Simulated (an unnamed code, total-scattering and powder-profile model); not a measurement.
**LiBe2P2: G(r) from the structure**

Space group I4/mmm (no. 139), a = 3.5865 Å, c = 10.7450 Å.

| site | atom | x | y | z |
| --- | --- | --- | --- | --- |
| 4e | P | 1/2 | 1/2 | 0.1323 |
| 4d | Be | 1/2 | 0 | 1/4 |
| 2a | Li | 0 | 0 | 0 |

A made-up structure: cell and coordinates come from a PBE relaxation of a made-up starting structure.

Simulated PDF in the usual small-box form: Gaussian pair peaks weighted by bi bj/⟨b⟩² (atomic numbers for X-rays), the baseline −4πρ₀r, resolution damping and a Fourier cut at Qmax. Settings: neutron weights, Uiso P 0.0097, Be 0.0122, Li 0.0114 Å², Qmax 30 Å⁻¹, Qdamp 0.017 Å⁻¹, Qbroad 0.01 Å⁻¹, δ₂ 0 Å², r up to 12.0 Å.

Predict G(r) up to 12 Å.

| maximum (Å) | G (Å⁻²) | heaviest pairs near it |
| --- | --- | --- |
| 2.21 | 5.3 | P–Be 2.194 Å, 4 per P on average |
| 3.59 | 2.7 | Be–Be 3.586 Å, 4 per Be on average; P–P 3.584 Å, 8 per P on average |
| 4.24 | 4.0 | P–Be 4.205 Å, 8 per P on average |

Weights bi bj/⟨b⟩² an atom pair: P–P 1.15, P–Be 1.74, P–Li -0.43, Be–Be 2.65, Be–Li -0.65, Li–Li 0.16.

Pairs of Li with the other elements have negative weight and lower G where they fall. Further pairs under 3.3 Å, not among the heaviest above: Be–Be 2.536 Å, 4 per Be; P–P 2.843 Å, 1 per P; P–Li 2.907 Å, 4 per P; Be–Li 3.230 Å, 4 per Be.

Maxima of clear prominence from the shortest distance on, r in Å (G in Å⁻²): 2.21 (5.3), 3.59 (2.7), 4.24 (4.0), 5.11 (-1.8), 5.72 (6.4), 6.59 (2.0), 7.73 (9.6), 8.52 (-1.2), 9.15 (1.4), 9.78 (3.2), 10.59 (1.8), 11.66 (4.8).

```text
 1.00  -0.91   1.20  -1.09   1.40  -1.27   1.60  -1.45
 1.80  -1.44   2.00   1.08   2.20   5.26   2.40   3.35
 2.60   1.68   2.80  -2.09   3.00  -4.01   3.20  -4.47
 3.40  -1.25   3.60   2.63   3.80  -1.32   4.00  -0.96
 4.20   3.84   4.40   2.33   4.60  -1.13   4.80  -5.24
 5.00  -2.80   5.20  -2.20   5.40  -1.12   5.60   4.67
 5.80   5.67   6.00   0.55   6.20  -2.26   6.40  -0.45
 6.60   1.95   6.80  -0.83   7.00  -4.29   7.20  -2.71
 7.40   1.83   7.60   7.43   7.80   8.92   8.00   1.41
 8.20  -4.99   8.40  -2.77   8.60  -2.04   8.80  -4.82
 9.00  -0.75   9.20   1.24   9.40  -1.42   9.60   0.56
 9.80   3.13  10.00  -1.22  10.20  -4.26  10.40  -1.40
10.60   1.79  10.80  -1.51  11.00  -1.70  11.20   1.25
11.40   2.79  11.60   4.52  11.80   3.20  12.00   0.99
```
(pairs of r in Å and G in Å⁻²)

Run time: 4.8 s on 4 threads of AMD EPYC 9B45 (Zen 5), shared host (unnamed code, cell relaxation, PBE, LiBe2P2, 5 atoms, k-mesh 10×10×10, cutoff 420 eV).

[Logs are printed without paths, hosts, clocks, repeated set-up lines and the standing remarks that a program may print on its own settings, such as how far it seeks lower states.]

[A formula made up here can match a known compound.]
